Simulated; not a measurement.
# HfTe2 monolayer (1T) under uniaxial strain along the armchair direction, normal to a, with the width clamped, part 3 of 3

Wanted: the shifts of the zone-centre modes of HfTe2 monolayer (1T) with strain.

DFT PBEsol, scalar-relativistic, plane waves, PAW; PAW set soft_1.

So far, highest optical mode at the zone centre (no LO-TO term) (cm⁻¹): step 5 (zone-centre response at rest) 182; step 7 (strain 5 %) 175.

## Step 9: Zone-centre modes of the member: uniaxial strain of -3 % along the armchair direction, normal to a, with the width clamped

The zone-centre modes follow for uniaxial strain of -3 % along the armchair direction, normal to a, with the width clamped.

Contents of input.yaml:

```yaml
crystal:
  lattice:
    - [3.8802843735, 0.0, 0.0]
    - [-1.9401421868, 3.2596120961, 0.0]
    - [0.0, 0.0, 30.424]
  atoms:
    - { symbol: Hf, position: [0.0, 0.0, 0.328687878] }
    - { symbol: Te, position: [0.3365814042, 0.6731628084, 0.3880756455] }
    - { symbol: Te, position: [0.6634185958, 0.3268371916, 0.2693001105] }
  periodic: [true, true, false]
kpoints:
  mp_grid: { grid: [12, 12, 1] }
hamiltonian:
  xc: pbesol
  pseudopotentials: { kind: paw, paw: { folder: soft_1 }, xc_functional: pbe }
scf:
  occupations: { method: methfessel_paxton, width: 0.2 }
output:
  eigenvalues: true
phonons:
  method: dfpt
```

On the command line:

```console
$ dft run input.yaml --threads 4 --pin off --max-ram 16384MiB --backend cpu --events-out ev --progress --plain --runs-dir out
```

Numbers of over 12 decimals in the logs are rounded to 6 here.

Log:

```text
[...]
Crystal: 3 atoms, lattice volume = 384.810 Å³
Basis set: ecut = 420 eV, 7553 PW (Γ), exchange–correlation on 54×54×432 points (8 copies of the dense FFT grid, shifted against one another)
Bands: 35, of which v1, the nominal top of the filled ones, is band 29 counted from 1 (28 counted from 0)
Symmetry: 4 space group operations
[...]
k-point 42: bands = [... 25 lower, -7.6139, -7.4065, -7.2048, -6.5602, -3.1146, -3.0085, -1.9658, -1.3937, ... 2 higher]
  ° read free of the cell's end (the report's vacuum.weakly_bound_levels)
[...]
ASR residual: 2.242e-4 → 0.000e0 eV/Å²; symmetrization residual: 2.765e-5 eV/Å²
[...]
ASR residual per site (eV/Å²): 2.24e-4 1.09e-4 3.40e-5
  Γ frequencies (cm⁻¹): 0.00 0.00 0.00 99.95 100.15 100.50 103.85 145.14 186.57
[...]
[key lines of the parts left out:]
SCF converged after 12 iterations
Free energy (F): -29404.297019 eV
Fermi energy:    -4.755051 eV
```

Run time: 3.1 min. Hardware: 4 threads of Arm Neoverse V1, shared host; peak memory 2.1 GiB; 12 min of CPU time.

Numbers from this step:

| Property | Result |
| --- | --- |
| sum-rule residual before enforcement | 2.24e-4 eV/Å² |
| highest optical mode at the zone centre (no LO-TO term) | 186.6 cm⁻¹ |
| lowest optical zone-centre mode | 99.95 cm⁻¹ |

Patterns of degenerate modes are one choice out of their space. Modes at Γ, with each element's share of the kinetic energy:

```
mode  frequency (cm⁻¹)  symmetry  Hf %  Te %
   1               0.0  acoustic    41    59
   2               0.0  acoustic    41    59
   3               0.0  acoustic    41    59
   4             100.0        Ag     0   100
   5             100.2        Bu    59    41
   6             100.5        Bg     0   100
   7             103.8        Au    59    41
   8             145.1        Ag     0   100
   9             186.6        Bu    59    41
```

The lowest optical mode is real, 100.0 cm⁻¹, and the highest lies at 186.6 cm⁻¹.

Between step 5 and this run (strain -3 %) the value for the highest optical mode at the zone centre (no LO-TO term) moves from 182 cm⁻¹ to 187 cm⁻¹ (+2 %).

## Step 10: All members side by side

The members are set side by side, also those not shown above.

Energies are extrapolated to zero smearing, and E0 is that at rest; the cell is clamped and the atoms are relaxed; all runs use 12×12×1 k points and Methfessel-Paxton smearing of 0.2 eV. State of the crystal along the series:

```
strain (%)  E - E0 (meV/atom)
        -3               6.62
        -2              2.775
        -1             0.5635
         0                  0
         1              0.755
         2              2.589
         3              5.415
         4              9.297
         5              14.32
```

Optical modes are counted from below at rest and tracked from member to member by their patterns, and modes that stay within 0.3 cm⁻¹ of each other stand once; labels, where given, are those at rest, then, where named, those of the strained cell; the cell is clamped and the atoms are relaxed; all runs use 12×12×1 k points and Methfessel-Paxton smearing of 0.2 eV. Optical modes along the series:

```
strain (%)  optical mode 1 Eg to Ag single part (cm⁻¹)  optical mode 2 Eg to Bg single part (cm⁻¹)  optical mode 3 Eu to Au single part (cm⁻¹)  optical mode 4 Eu to Bu single part (cm⁻¹)  optical mode 5 A1g to Ag (cm⁻¹)  optical mode 6 A2u to Bu (cm⁻¹)
        -3                                       99.95                                       100.5                                       103.8                                       100.2                            145.1                            186.6
        -2                                       100.5                                       100.7                                       102.6                                       100.7                            145.3                            185.3
        -1                                       100.9                                       100.9                                       102.9                                         102                            144.4                            183.7
         0                                         101                                         101                                       102.2                                       102.2                            142.6                            182.1
         1                                       101.1                                       101.2                                       100.1                                       101.3                              141                            180.8
         2                                       101.2                                       101.4                                       97.31                                       99.96                            139.9                            179.5
         3                                       101.3                                       101.5                                       94.73                                       98.97                            139.1                            178.2
         4                                       101.3                                       101.7                                       92.71                                       98.23                            138.6                            176.8
         5                                       101.2                                       101.8                                        90.9                                       96.92                              138                            175.2
```

Value and slope at zero strain of a cubic (a lower polynomial where under five rows exist) through the rows within 2 % of rest. Slopes at rest:

```
                               mode  frequency (cm⁻¹)  shift per percent of strain (cm⁻¹)
optical mode 1 Eg to Ag single part             101.1                                0.08
optical mode 2 Eg to Bg single part             101.1                                0.15
optical mode 3 Eu to Au single part             102.1                               -1.44
optical mode 4 Eu to Bu single part             102.1                               -0.43
           optical mode 5 A1g to Ag             142.7                               -1.84
           optical mode 6 A2u to Bu             182.1                               -1.46
```

## Step 11: Summary of results

```json
{
 "members": "9",
 "highest optical mode at the zone centre (no LO-TO term), at rest": "182.1 cm⁻¹",
 "optical mode 3 Eu to Au single part, shift per percent": "-1.44 cm⁻¹",
 "optical mode 4 Eu to Bu single part, shift per percent": "-0.43 cm⁻¹",
 "optical mode 5 A1g to Ag, shift per percent": "-1.84 cm⁻¹",
 "optical mode 6 A2u to Bu, shift per percent": "-1.46 cm⁻¹"
}
```

**Reading.** The strain lowers the symmetry: the level at 102.2 cm⁻¹ splits, into 90.9 and 96.9 cm⁻¹ at +5 %. Within 2 % of rest several modes bend away from a straight line, so single slopes hold only near rest. The width is clamped, so the contraction across the strain that a free sheet shows is left out. These are harmonic frequencies at zero temperature: anharmonic shifts, linewidths and thermal expansion are left out. Spin-orbit coupling is left out, which can matter for the heavy elements here. With no gap, or one that is small against the smearing, the frequencies hang on the k mesh and the smearing, most of all near Kohn anomalies. A semilocal functional can close a gap that the real compound would have, so the metallic treatment may be an artefact of the level. The starting cell was built on a prototype and not taken from a measurement. The PAW files were made for PBE; the program adapts parts of them to the functional of the run, but their partial waves stay those of PBE, an approximation that was not tested in this session. Only the zone centre was solved, so an instability at another wavevector cannot show here.

[Logs are printed without paths, hosts, clocks, repeated set-up lines and the standing remarks that a program may print on its own settings, such as how far it seeks lower states.]

[Hosts, paths, dates, database ids (printed as entryN), source tags and the programs' standing remarks are cut or masked in the printed files.]
